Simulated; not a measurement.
# Simulated STM of Ni(100)-c(2x2)-N, hollow site

Wanted: filled- and empty-state images of Ni(100)-c(2x2)-N, hollow site.

Calculated with an electronic-structure code; plane-wave DFT, PBE, built-in PAW, in the first sound run; inputs show where later runs differ.

### 1. The starting structure

The cell holds 9 atoms: 8 Ni and 1 N. Its edges and angles: a = 3.520 Å, b = 3.520 Å, c = 23.206 Å, α = 90.0°, β = 90.0°, γ = 90.0°. Vacuum lies along c.

### 2. Relaxation

The structure is relaxed first, because levels and dipoles at a surface follow the positions of the outer atoms.

input.yaml

```yaml
crystal:
  lattice:
    - [3.52, 0.0, 0.0]
    - [0.0, 3.52, 0.0]
    - [0.0, 0.0, 23.2057429449]
  atoms:
    - { symbol: Ni, position: [0.0, 0.5, 0.366288639], spin: 0.7 }
    - { symbol: Ni, position: [0.5, 0.0, 0.366288639], spin: 0.7 }
    - { symbol: Ni, position: [0.0, 0.0, 0.4421319336], spin: 0.7 }
    - { symbol: Ni, position: [0.5, 0.5, 0.4421319336], spin: 0.7 }
    - { symbol: Ni, position: [0.0, 0.5, 0.5179752283], spin: 0.7 }
    - { symbol: Ni, position: [0.5, 0.0, 0.5179752283], spin: 0.7 }
    - { symbol: Ni, position: [0.0, 0.0, 0.593818523], spin: 0.7 }
    - { symbol: Ni, position: [0.5, 0.5, 0.593818523], spin: 0.7 }
    - { symbol: "N", position: [0.5, 0.0, 0.633711361] }
magnetization:
  spin_polarized: true
kpoints:
  mp_grid: { grid: [8, 8, 1] }
hamiltonian:
  xc: pbe
scf:
  occupations: { method: fermi_dirac, width: 0.1 }
  convergence: { dr2_threshold: 1.0e-08 }
efield:
  axis: 3
  dipole_correction: true
  ramp_position: 0.97
  ramp_width: 0.06
relax:
  f_tol: 0.015
  max_steps: 90
  constraints: [{ sites: [0, 1, 2, 3] }]
output:
  write_potential: true
  write_density: true
  volumetric_format: npy
```

On the command line:

```
dft run input.yaml --threads 4 --pin off --max-ram 6144MiB --backend cpu --events-out ev --progress --plain --runs-dir out
```

Numbers of over 12 decimals in the logs are rounded to 6 here.

Log:

```text
Engine: dft, x86_64-unknown-linux-gnu
Pseudopotentials: kind: paw
Pseudopotential: Ni, paw, valence charge 18, recommended cutoff 420 eV (normal), Ni.paw
Pseudopotential: N, paw, valence charge 5, recommended cutoff 420 eV (normal), N.paw
Functional definition: PBE
  parameter kappa = 0.804
  parameter beta = 0.066725
  exchange = pbe_x(kappa = kappa, mu = beta*pi^2/3)
  correlation = pbe_c(beta = beta)
Crystal: 9 atoms, lattice volume = 287.528 Å³
Basis set: ecut = 420 eV, 5601 PW (Γ), exchange–correlation on 48×48×320 points (8 copies of the dense FFT grid, shifted against one another)
Bands: 93, of which v1, the nominal top of the filled ones, is band 75 counted from 1 (74 counted from 0)
Symmetry: 8 space group operations
k-points: 15 of 64
Non-local potential: Ni, projectors of the file, l = 0: 3, l = 1: 2, l = 2: 3, l = 3: 1
Non-local potential: N, projectors of the file, l = 0: 2, l = 1: 2, l = 2: 1
PAW form: soft (Blöchl's): semilocal exchange-correlation on the pseudo side does not see the compensation charge
PAW one-centre angular grid: Ni, 590 points (default); XC on 64 Gauss nodes
PAW one-centre angular grid: N, 110 points (default); XC on 64 Gauss nodes
Initial density: superposition of atomic densities (neutral atoms: chi_scale 0, normalization atom)
Starting moments: Σ|m| = 5.6 μB on 8 of 9 sites
Initial wavefunctions: pseudopotential atomic-orbital guess
Functional: x = pbe(κ = 0.804, μ = 0.219515), c = pbe(β = 0.066725)
SCF iter   1: F=—  HF=-47092.012439 eV  |F-HF|=—  |Δ(HF+E_count)|=         —  Δρ=3.26e-2 (↑2.24e-2 ↓3.26e-2)  dr2=1.01e1  dr2_m=4.91e-1  M=5.986 μB ∫|m|=6.208 μB  β_m=1.00  ethr=3.10e-3  p=-0.000 e·Å  D=-2.85e-6 V/Å  ΔV_dip=0.00 eV  dr2_dipole=1.51e0  V_vac-E_F(+/−)=7.27/7.27 eV  ⟨swp⟩=9.6  Hψ=13642  notcnv=0  defer=68
Mixer restart at iter 1: flushing history
efield: sawtooth ramp at fractional position 0.9700 (set: `efield.ramp_position`, or a place that a band, a saddle search or an elastic batch's reference lends), width 0.0600; the density the first Hamiltonian is built on has a dipole p = -0.000 e·Å; the dipole correction subtracts the counter field D = -2.85e-6 V/Å, which shifts the + side's vacuum level by +0.00 eV against the − side's; the planar-averaged density in the ramp window peaks in size at 2.3e-5 e/Å³
preconditioner: auto → LDOS  [metal: Δε(μ)=0.005 eV  Ē_g=7.384 eV  σ=0.100 eV  W_gap=0.01  n_scr=70 (ndim 8)  ℏωp=20.2 eV  f_vac=0.614  D(μ)=16.79/eV (n_scr^D=168)]
spin=Collinear: LDOS preconditioning applied to the charge; magnetization (m = ρ↑ − ρ↓) channel mixes plain (no charge-response kernel on spin).
SCF iter   2: F=—  HF=-47093.202455 eV  |F-HF|=—  |Δ(HF+E_count)|=    1.19e0  Δρ=1.68e-2 (↑1.68e-2 ↓1.46e-2)  dr2=4.84e0  dr2_m=1.53e-2  M=5.922 μB ∫|m|=6.353 μB  β_m=0.33  ethr=3.10e-3  p=-0.022 e·Å  D=-1.37e-2 V/Å  ΔV_dip=0.32 eV  dr2_dipole=1.06e0  V_vac-E_F(+/−)=6.65/6.34 eV  ⟨swp⟩=2.9  Hψ=4644  notcnv=0  defer=158
density mixer auto → msr1: a metal under ldos (density of states about μ 3.73 of a free-electron gas's, 70 screened modes)
SCF iter   3: F=—  HF=-47096.056126 eV  |F-HF|=—  |Δ(HF+E_count)|=    2.85e0  Δρ=1.16e-2 (↑1.16e-2 ↓9.74e-3)  dr2=2.81e0  dr2_m=2.24e-2  M=5.843 μB ∫|m|=6.363 μB  β_m=0.45  ethr=3.10e-3  p=-0.037 e·Å  D=-2.32e-2 V/Å  ΔV_dip=0.54 eV  dr2_dipole=6.29e-1  V_vac-E_F(+/−)=6.30/5.76 eV  ⟨swp⟩=2.3  Hψ=3195  notcnv=0  defer=151
SCF iter   4: F=—  HF=-47098.189734 eV  |F-HF|=—  |Δ(HF+E_count)|=    2.13e0  Δρ=7.13e-3 (↑6.37e-3 ↓7.13e-3)  dr2=6.22e-1  dr2_m=8.14e-2  M=5.509 μB ∫|m|=6.153 μB  β_m=0.73  ethr=1.89e-3  p=-0.062 e·Å  D=-3.89e-2 V/Å  ΔV_dip=0.90 eV  dr2_dipole=1.50e-1  V_vac-E_F(+/−)=6.07/5.17 eV  ⟨swp⟩=2.5  Hψ=3809  notcnv=0  defer=155
SCF iter   5: F=—  HF=-47098.587792 eV  |F-HF|=—  |Δ(HF+E_count)|=   3.98e-1  Δρ=8.18e-3 (↑5.63e-3 ↓8.18e-3)  dr2=1.81e-1  dr2_m=9.31e-2  M=4.834 μB ∫|m|=5.488 μB  β_m=0.86  ethr=4.18e-4  p=-0.085 e·Å  D=-5.38e-2 V/Å  ΔV_dip=1.25 eV  dr2_dipole=2.25e-2  V_vac-E_F(+/−)=6.18/4.94 eV  ⟨swp⟩=2.3  Hψ=4213  notcnv=0  defer=155
SCF iter   6: F=—  HF=-47098.672241 eV  |F-HF|=—  |Δ(HF+E_count)|=         —  Δρ=1.36e-2 (↑7.24e-3 ↓1.36e-2)  dr2=2.67e-1  dr2_m=2.36e-1  M=4.259 μB ∫|m|=4.840 μB  β_m=0.86  ethr=1.21e-4  p=-0.070 e·Å  D=-4.41e-2 V/Å  ΔV_dip=1.02 eV  dr2_dipole=1.78e-2  V_vac-E_F(+/−)=6.03/5.01 eV  ⟨swp⟩=2.2  Hψ=4455  notcnv=0  defer=158
SCF iter   7: F=—  HF=-47098.665269 eV  |F-HF|=—  |Δ(HF+E_count)|=   6.97e-3  Δρ=7.35e-3 (↑5.66e-3 ↓7.35e-3)  dr2=7.58e-1  dr2_m=6.35e-2  M=4.210 μB ∫|m|=4.697 μB  β_m=0.73  ethr=1.21e-4  p=-0.068 e·Å  D=-4.30e-2 V/Å  ΔV_dip=1.00 eV  dr2_dipole=1.41e-1  V_vac-E_F(+/−)=5.87/4.88 eV  ⟨swp⟩=2.1  Hψ=4475  notcnv=0  defer=163
SCF iter   8: F=—  HF=-47098.634329 eV  |F-HF|=—  |Δ(HF+E_count)|=   3.09e-2  Δρ=4.94e-3 (↑2.81e-3 ↓4.94e-3)  dr2=4.78e-2  dr2_m=3.05e-2  M=3.990 μB ∫|m|=4.494 μB  β_m=0.69  ethr=1.21e-4  p=-0.081 e·Å  D=-5.12e-2 V/Å  ΔV_dip=1.19 eV  dr2_dipole=6.16e-3  V_vac-E_F(+/−)=6.05/4.86 eV  ⟨swp⟩=2.3  Hψ=4295  notcnv=0  defer=163
SCF iter   9: F=—  HF=-47098.628425 eV  |F-HF|=—  |Δ(HF+E_count)|=   5.90e-3  Δρ=1.34e-3 (↑6.08e-4 ↓1.34e-3)  dr2=2.93e-3  dr2_m=1.87e-3  M=3.989 μB ∫|m|=4.512 μB  β_m=0.77  ethr=3.21e-5  p=-0.082 e·Å  D=-5.19e-2 V/Å  ΔV_dip=1.20 eV  dr2_dipole=4.13e-7  V_vac-E_F(+/−)=6.07/4.87 eV  ⟨swp⟩=2.0  Hψ=4210  notcnv=0  defer=163
SCF iter  10: F=—  HF=-47098.629574 eV  |F-HF|=—  |Δ(HF+E_count)|=   1.15e-3  Δρ=6.70e-4 (↑6.70e-4 ↓4.34e-4)  dr2=2.48e-3  dr2_m=1.18e-4  M=4.005 μB ∫|m|=4.528 μB  β_m=0.64  ethr=1.97e-6  p=-0.081 e·Å  D=-5.10e-2 V/Å  ΔV_dip=1.18 eV  dr2_dipole=1.56e-4  V_vac-E_F(+/−)=6.08/4.89 eV  ⟨swp⟩=3.1  Hψ=5990  notcnv=0  defer=168
SCF iter  11: F=—  HF=-47098.629032 eV  |F-HF|=—  |Δ(HF+E_count)|=   5.42e-4  Δρ=3.90e-4 (↑2.94e-4 ↓3.90e-4)  dr2=6.83e-4  dr2_m=5.03e-5  M=4.003 μB ∫|m|=4.527 μB  β_m=0.52  ethr=1.67e-6  p=-0.081 e·Å  D=-5.12e-2 V/Å  ΔV_dip=1.19 eV  dr2_dipole=3.56e-6  V_vac-E_F(+/−)=6.08/4.89 eV  ⟨swp⟩=2.1  Hψ=4261  notcnv=0  defer=168
SCF iter  12: F=—  HF=-47098.628853 eV  |F-HF|=—  |Δ(HF+E_count)|=   1.79e-4  Δρ=6.86e-5 (↑6.86e-5 ↓5.19e-5)  dr2=1.90e-5  dr2_m=6.58e-6  M=4.000 μB ∫|m|=4.524 μB  β_m=0.62  ethr=4.58e-7  p=-0.081 e·Å  D=-5.11e-2 V/Å  ΔV_dip=1.19 eV  dr2_dipole=1.66e-7  V_vac-E_F(+/−)=6.08/4.89 eV  ⟨swp⟩=2.2  Hψ=4056  notcnv=0  defer=168
[...]
SCF iter   3: F=—  HF=-47099.292363 eV  |F-HF|=—  |Δ(HF+E_count)|=   1.18e-6  Δρ=1.70e-4 (↑1.45e-4 ↓1.70e-4)  dr2=9.31e-5  dr2_m=4.16e-6  M=3.879 μB ∫|m|=4.469 μB  β_m=0.50  ethr=1.88e-7  p=-0.018 e·Å  D=-1.12e-2 V/Å  ΔV_dip=0.26 eV  dr2_dipole=1.79e-5  V_vac-E_F(+/−)=5.14/4.88 eV  ⟨swp⟩=1.7  Hψ=2921  notcnv=0  defer=211
SCF iter   4: F=—  HF=-47099.292386 eV  |F-HF|=—  |Δ(HF+E_count)|=   2.32e-5  Δρ=5.61e-5 (↑4.56e-5 ↓5.61e-5)  dr2=1.93e-5  dr2_m=7.91e-7  M=3.880 μB ∫|m|=4.469 μB  β_m=0.44  ethr=6.25e-8  p=-0.018 e·Å  D=-1.11e-2 V/Å  ΔV_dip=0.26 eV  dr2_dipole=1.02e-6  V_vac-E_F(+/−)=5.13/4.88 eV  ⟨swp⟩=2.0  Hψ=3992  notcnv=0  defer=211
SCF iter   5: F=—  HF=-47099.292389 eV  |F-HF|=—  |Δ(HF+E_count)|=   2.50e-6  Δρ=2.65e-5 (↑2.65e-5 ↓1.63e-5)  dr2=2.06e-6  dr2_m=6.14e-7  M=3.880 μB ∫|m|=4.469 μB  β_m=0.64  ethr=1.29e-8  p=-0.018 e·Å  D=-1.10e-2 V/Å  ΔV_dip=0.26 eV  dr2_dipole=3.62e-8  V_vac-E_F(+/−)=5.13/4.88 eV  ⟨swp⟩=2.0  Hψ=4068  notcnv=0  defer=211
SCF iter   6: F=—  HF=-47099.292392 eV  |F-HF|=—  |Δ(HF+E_count)|=   3.39e-6  Δρ=1.82e-5 (↑7.33e-6 ↓1.82e-5)  dr2=9.70e-7  dr2_m=3.55e-7  M=3.881 μB ∫|m|=4.470 μB  β_m=0.82  ethr=1.39e-9  p=-0.017 e·Å  D=-1.10e-2 V/Å  ΔV_dip=0.25 eV  dr2_dipole=1.55e-7  V_vac-E_F(+/−)=5.13/4.88 eV  ⟨swp⟩=2.0  Hψ=4284  notcnv=0  defer=211
SCF iter   7: F=—  HF=-47099.292393 eV  |F-HF|=—  |Δ(HF+E_count)|=   7.53e-7  Δρ=9.87e-6 (↑9.87e-6 ↓4.99e-6)  dr2=5.85e-7  dr2_m=4.94e-8  M=3.881 μB ∫|m|=4.470 μB  β_m=0.76  ethr=6.51e-10  p=-0.017 e·Å  D=-1.10e-2 V/Å  ΔV_dip=0.25 eV  dr2_dipole=1.24e-8  V_vac-E_F(+/−)=5.13/4.88 eV  ⟨swp⟩=2.1  Hψ=4605  notcnv=0  defer=211
SCF iter   8: F=—  HF=-47099.292393 eV  |F-HF|=—  |Δ(HF+E_count)|=   1.74e-7  Δρ=7.51e-6 (↑5.62e-6 ↓7.51e-6)  dr2=2.80e-7  dr2_m=2.12e-8  M=3.881 μB ∫|m|=4.470 μB  β_m=0.61  ethr=3.93e-10  p=-0.017 e·Å  D=-1.10e-2 V/Å  ΔV_dip=0.25 eV  dr2_dipole=6.82e-9  V_vac-E_F(+/−)=5.13/4.87 eV  ⟨swp⟩=2.3  Hψ=4713  notcnv=0  defer=211
SCF iter   9: F=—  HF=-47099.292393 eV  |F-HF|=—  |Δ(HF+E_count)|=   3.82e-8  Δρ=2.74e-6 (↑2.74e-6 ↓1.57e-6)  dr2=1.22e-8  dr2_m=1.06e-8  M=3.881 μB ∫|m|=4.470 μB  β_m=0.80  ethr=1.88e-10  p=-0.017 e·Å  D=-1.10e-2 V/Å  ΔV_dip=0.25 eV  dr2_dipole=3.38e-10  V_vac-E_F(+/−)=5.13/4.87 eV  ⟨swp⟩=2.0  Hψ=3931  notcnv=0  defer=211
SCF iter  10: F=—  HF=-47099.292393 eV  |F-HF|=—  |Δ(HF+E_count)|=   3.53e-8  Δρ=6.58e-7 (↑3.76e-7 ↓6.58e-7)  dr2=3.33e-9  dr2_m=2.39e-10  M=3.881 μB ∫|m|=4.471 μB  β_m=0.69  ethr=8.19e-12  p=-0.017 e·Å  D=-1.10e-2 V/Å  ΔV_dip=0.25 eV  dr2_dipole=2.97e-11  V_vac-E_F(+/−)=5.13/4.87 eV  ⟨swp⟩=2.1  Hψ=4314  notcnv=0  defer=211
SCF iter  11: F=—  HF=-47099.292393 eV  |F-HF|=—  |Δ(HF+E_count)|=   3.35e-9  Δρ=1.26e-6 (↑3.07e-7 ↓1.26e-6)  dr2=1.12e-8  dr2_m=7.10e-10  M=3.881 μB ∫|m|=4.471 μB  β_m=0.63  ethr=2.23e-12  p=-0.017 e·Å  D=-1.10e-2 V/Å  ΔV_dip=0.25 eV  dr2_dipole=2.28e-9  V_vac-E_F(+/−)=5.13/4.87 eV  ⟨swp⟩=2.0  Hψ=3969  notcnv=0  defer=211
SCF iter  12: F=-47099.292393 eV  HF=-47099.292393 eV  |F-HF|=1.65e-9  |Δ(HF+E_count)|=   5.73e-9  Δρ=5.11e-7 (↑1.77e-7 ↓5.11e-7)  dr2=2.39e-9  dr2_m=1.20e-10  M=3.881 μB ∫|m|=4.471 μB  ethr=2.23e-12  p=-0.017 e·Å  D=-1.10e-2 V/Å  ΔV_dip=0.25 eV  dr2_dipole=5.16e-10  V_vac-E_F(+/−)=5.13/4.87 eV  ⟨swp⟩=6.6  Hψ=15836  notcnv=0
SCF 7 converged in 12 iterations: F = -47099.292393 eV  dr2 = 2.39e-9
relax step   7: F+E_penalty+E_count = -47099.29239286 eV  Δ(F+E_penalty+E_count) = -1.495e-4 eV  max|allowed force component| = 7.477e-4 eV/Å  Δτ_max = 0.0085 Å  (12 SCF iters, accepted)
NSCF: frozen V_eff on 15 k-points
the band table was solved once a step of the walk had ended and its energy, with any forces and stress, was formed, with the checks that follow a solve (15093 applications of the Hamiltonian). They found nothing against the state; the energy, forces and stress were not computed again (output.eigenvalues in the input reference)
WARN: The output density's exchange-correlation potential varies sharply where the density is thin. Do not read a vacuum level from v_tot or v_xc, or from such a field of the output density. On a cell that repeats whose density bears no net charge and no dipole along the vacuum's axis use v_es (v_loc + v_h of the components); under efield.dipole_correction with no amplitude use v_es + v_field, which holds any externa [...]
SCF converged after 12 iterations
Magnetization: 3.8812 μB (76.4406 up, 72.5594 down)
Absolute magnetization: 4.5058 μB (∫|ρ↑−ρ↓|, with the PAW one-centre terms)
Spin contamination: 0.1385 ħ² per cell (⟨S²⟩ above its minimum at these occupations)
Per-site moments (μB) at R_I (Å): [(0.760699, 1.026719), (0.745973, 1.026719), (0.660180, 1.015431), (0.660180, 1.015431), (0.677002, 1.015431), (0.565413, 0.954034), (0.014018, 0.752098), (0.014018, 0.752098), (0.015633, 0.752098)]
Free energy (F): -47099.292393 eV
Harris-Foulkes:  -47099.292393 eV  (|F-HF|=1.65e-9)
Internal energy: -47098.875342 eV  (E = F + TS)
E sigma→0 (E₀):  -47099.083868 eV
Entropy (-TS):   -0.417051 eV (-46.339 meV/atom)
Fermi energy:    2.421479 eV
Dipole field:    D = -0.010959 V/Å  (p = -0.017413 e·Å, saw-weighted, corrected)
Work function:   Φ+ = 5.1296 eV   Φ− = 4.8752 eV
Levels:          The Fermi level and band energies are counted from a zero that moves with the ramp; work functions are not
--- Per-component energies (eV) ---
  E_band       = -4569.916484
  E_kinetic    = 2382.116447
  E_local      = -327745.579542  (includes V_loc(G=0)·N_el)
  E_nonlocal   = 5144.152223
  E_hartree    = 160414.993080
  E_xc         = -732.588159
  E_vxc        = -943.087245  (∫ρ·V_xc dr)
  E_paw        = -13173.824082  (= ΣΔE_a)
  E_vpaw       = -4236.957813  (= ΣTr[D̂ρ^β])
  E_aug_tail   = 0.004025  (compensation charges beyond the density's cutoff)
  E_efield     = 0.000095  (sawtooth field / dipole correction)
  E_vefield    = -0.546365  (∫n·V_field dr)
  E_ewald      = 126611.850571
  E_smearing   = -0.417051  (= −TS)
  E_closure    = -0.000000  (closes the sum)
  Σ components = -47099.292393   (vs F -47099.292393, Δ=0.00e0)
--- Forces (eV/Å), atoms counted from 1 ---
  atom   1  Ni     0.00000000    -0.00000000     0.30332689
  atom   2  Ni     0.00000000     0.00000000     0.34557277
  atom   3  Ni    -0.00000000    -0.00000000    -0.32484070
  atom   4  Ni    -0.00000000    -0.00000000    -0.32484070
  atom   5  Ni     0.00000000    -0.00000000     0.00033722
  atom   6  Ni     0.00000000    -0.00000000     0.00074771
  atom   7  Ni    -0.00000000     0.00000000    -0.00032968
  atom   8  Ni     0.00000000    -0.00000000    -0.00032968
  atom   9  N      0.00000000     0.00000000     0.00034971
  max |Σ_I F_I| component: 6.45e-6 eV/Å
--- Band table (eV; the first three rows and the last of 30) ---
  k-point 0 ↑: bands = [... 71 lower, 1.8448, 1.8701, 1.9884, 2.0847, 2.0847, 2.0849, 2.2329, 3.2432, ... 14 higher]
  k-point 1 ↑: bands = [... 71 lower, 1.8023, 1.8563, 1.8628, 1.9485, 2.0617, 2.0839, 2.3710, 3.6347, ... 14 higher]
  k-point 2 ↑: bands = [... 71 lower, 1.6762, 1.7182, 1.7965, 1.8105, 1.8859, 2.4128, 2.7259, 3.5969, ... 14 higher]
  k-point 14 ↓: bands = [... 71 lower, 2.5507, 2.5507, 2.5713, 2.7421, 2.7421, 3.0365, 3.0365, 3.1419, ... 14 higher]
--- Relaxed structure (7 steps of the walk, 7 accepted, 0 SCFs on fresh bases) ---
  F+E_penalty+E_count = -47099.29239286 eV   max|allowed force component| = 7.477e-4 eV/Å
  atoms:
    - { symbol: Ni, position: [0.0, 0.500000, 0.366288639] }
    - { symbol: Ni, position: [0.500000, 0.0, 0.366288639] }
    - { symbol: Ni, position: [0.0, 0.0, 0.442132] }
    - { symbol: Ni, position: [0.500000, 0.500000, 0.442132] }
    - { symbol: Ni, position: [-2.148066103539135e-18, 0.500000, 0.516298] }
    - { symbol: Ni, position: [0.500000, 0, 0.518757] }
    - { symbol: Ni, position: [5.233026471529077e-18, 0, 0.597904] }
    - { symbol: Ni, position: [0.500000, 0.500000, 0.597904] }
    - { symbol: N, position: [0.500000, 0, 0.618422] }
```

Wall time 2.1 min (4 threads of INTEL XEON PLATINUM 8581C at 2.30GHz (Emerald Rapids), shared host); peak memory 1.2 GiB.

Relaxation path:

```
step  energy less that of the first step (eV)  largest force component (eV/Å)
   1                                   0.0000                          2.7422
   2                                  -0.2708                          2.1527
   3                                  -0.6484                          0.3792
   4                                  -0.6607                          0.1493
   5                                  -0.6633                          0.0410
   6                                  -0.6634                          0.0178
   7                                  -0.6635                          0.0007
```

Forces are held to the 8 operations that the run works with; a distortion that breaks them can't arise in this run.

The atoms that moved most (Å):

```
atom     dx     dy      dz  length
  N9  0.000  0.000  -0.355   0.355
 Ni7  0.000  0.000   0.095   0.095
 Ni8  0.000  0.000   0.095   0.095
 Ni5  0.000  0.000  -0.039   0.039
 Ni6  0.000  0.000   0.018   0.018
```

The relaxed structure:

```
Ni N
1.0
     3.52000    0.00000    0.00000
     0.00000    3.52000    0.00000
     0.00000    0.00000   23.20574
Ni N
8 1
Direct
  0.00000 0.50000 0.36629
  0.50000 0.00000 0.36629
  0.00000 0.00000 0.44213
  0.50000 0.50000 0.44213
  0.00000 0.50000 0.51630
  0.50000 0.00000 0.51876
  0.00000 0.00000 0.59790
  0.50000 0.50000 0.59790
  0.50000 0.00000 0.61842
```

Numbers from this step:

```
energy at zero smearing        : -47099.0839 eV
total moment                   : 3.881 μB
work function, upper face      : 5.130 eV
work function, lower face      : 4.875 eV
dipole along the normal        : -0.01741 e·Å
step between the vacuum levels : 0.2544 eV
```

Site moment by atom:

```
atom  site moment (μB)
 Ni1             0.761
 Ni2             0.746
 Ni3             0.660
 Ni4             0.660
 Ni5             0.677
 Ni6             0.565
 Ni7             0.014
 Ni8             0.014
  N9             0.016
```

The relaxation took 7 steps and lowered the energy by 0.66 eV; the largest force on the free atoms ends at 7.5e-4 eV/Å.

The work function of the upper face is 5.13 eV.

[end of part 1 of 3]

[Logs are printed without paths, hosts, clocks, repeated set-up lines and the standing remarks that a program may print on its own settings, such as how far it seeks lower states.]

[Hosts, paths, dates, database ids (printed as entryN), source tags and the programs' standing remarks are cut or masked in the printed files.]
